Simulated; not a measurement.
Records of electronic-structure calculations.

```cif
data_cu16h
_symmetry_space_group_name_H-M 'P 1'
_symmetry_Int_Tables_number 1
_cell_length_a 5.1053
_cell_length_b 5.1053
_cell_length_c 24.0216
_cell_angle_alpha 90.000
_cell_angle_beta 90.000
_cell_angle_gamma 60.000
_cell_volume 542.22
loop_
_atom_site_label
_atom_site_type_symbol
_atom_site_fract_x
_atom_site_fract_y
_atom_site_fract_z
_atom_site_occupancy
Cu1 Cu 0.00000 0.00000 0.35385 1
Cu2 Cu 0.00000 0.50000 0.35385 1
Cu3 Cu 0.50000 0.00000 0.35385 1
Cu4 Cu 0.50000 0.50000 0.35385 1
Cu5 Cu 0.16667 0.16667 0.44061 1
Cu6 Cu 0.16667 0.66667 0.44061 1
Cu7 Cu 0.66667 0.16667 0.44061 1
Cu8 Cu 0.66667 0.66667 0.44061 1
Cu9 Cu 0.33330 0.33330 0.52452 1
Cu10 Cu 0.33330 0.83339 0.52452 1
Cu11 Cu 0.83339 0.33330 0.52452 1
Cu12 Cu 0.83333 0.83333 0.52754 1
Cu13 Cu 0.00019 0.00019 0.61178 1
Cu14 Cu 0.00019 0.49961 0.61178 1
Cu15 Cu 0.49961 0.00019 0.61178 1
Cu16 Cu 0.50000 0.50000 0.60845 1
H17 H 0.16667 0.16667 0.64985 1
_calc_subject 'Simulated STM of Cu(111)-(2x2)-H, fcc site'
_calc_method 'plane-wave DFT, PBE-D3(BJ), built-in PAW; Tersoff-Hamann images (and 3 further levels or steps)'
_calc_program 'unnamed code'
_calc_settings_of_one_run 'cutoff 600 eV, 12×12×1 k-mesh, Fermi-Dirac occupations, smearing width 0.05 eV, surface Cu(111)-(2x2)-H, fcc site, biases (-0.3, -1, -2, 0.3, 1, 2) V, heights (3.5) Å, PAW set soft 2'
_calc_cost '6 runs, 6.9 min in all on 4 threads of Intel Xeon Platinum 8375C at 2.90GHz (Ice Lake), shared host (the runs of this entry)'
_calc_notes 'The program’s warnings: xc potential rough in thin density. The in-plane cell was held at the value typed in, not relaxed.'
_calc_work_function '4.80 eV'
_calc_filled_states_sample_bias_minus_0p3_v_setpoint_the_mean_density_at_3p5_a 'corrugation 0.13 Å, highest 1.5 Å off the nearest upper atom (Cu)'
_calc_filled_states_sample_bias_minus_1_v_setpoint_the_mean_density_at_3p5_a 'corrugation 0.049 Å, highest 1.5 Å off the nearest upper atom (Cu)'
_calc_filled_states_sample_bias_minus_2_v_setpoint_the_mean_density_at_3p5_a 'corrugation 0.064 Å, highest over H'
_calc_empty_states_sample_bias_plus_0p3_v_setpoint_the_mean_density_at_3p5_a 'corrugation 0.22 Å, highest over H'
_calc_empty_states_sample_bias_plus_1_v_setpoint_the_mean_density_at_3p5_a 'corrugation 0.071 Å, highest 1.5 Å off the nearest upper atom (Cu)'
_calc_empty_states_sample_bias_plus_2_v_setpoint_the_mean_density_at_3p5_a 'corrugation 0.18 Å, highest 1.5 Å off the nearest upper atom (Cu)'
```

[Logs are printed without paths, hosts, clocks, repeated set-up lines and the standing remarks that a program may print on its own settings, such as how far it seeks lower states.]

[Hosts, paths, dates, database ids (printed as entryN), source tags and the programs' standing remarks are cut or masked in the printed files.]
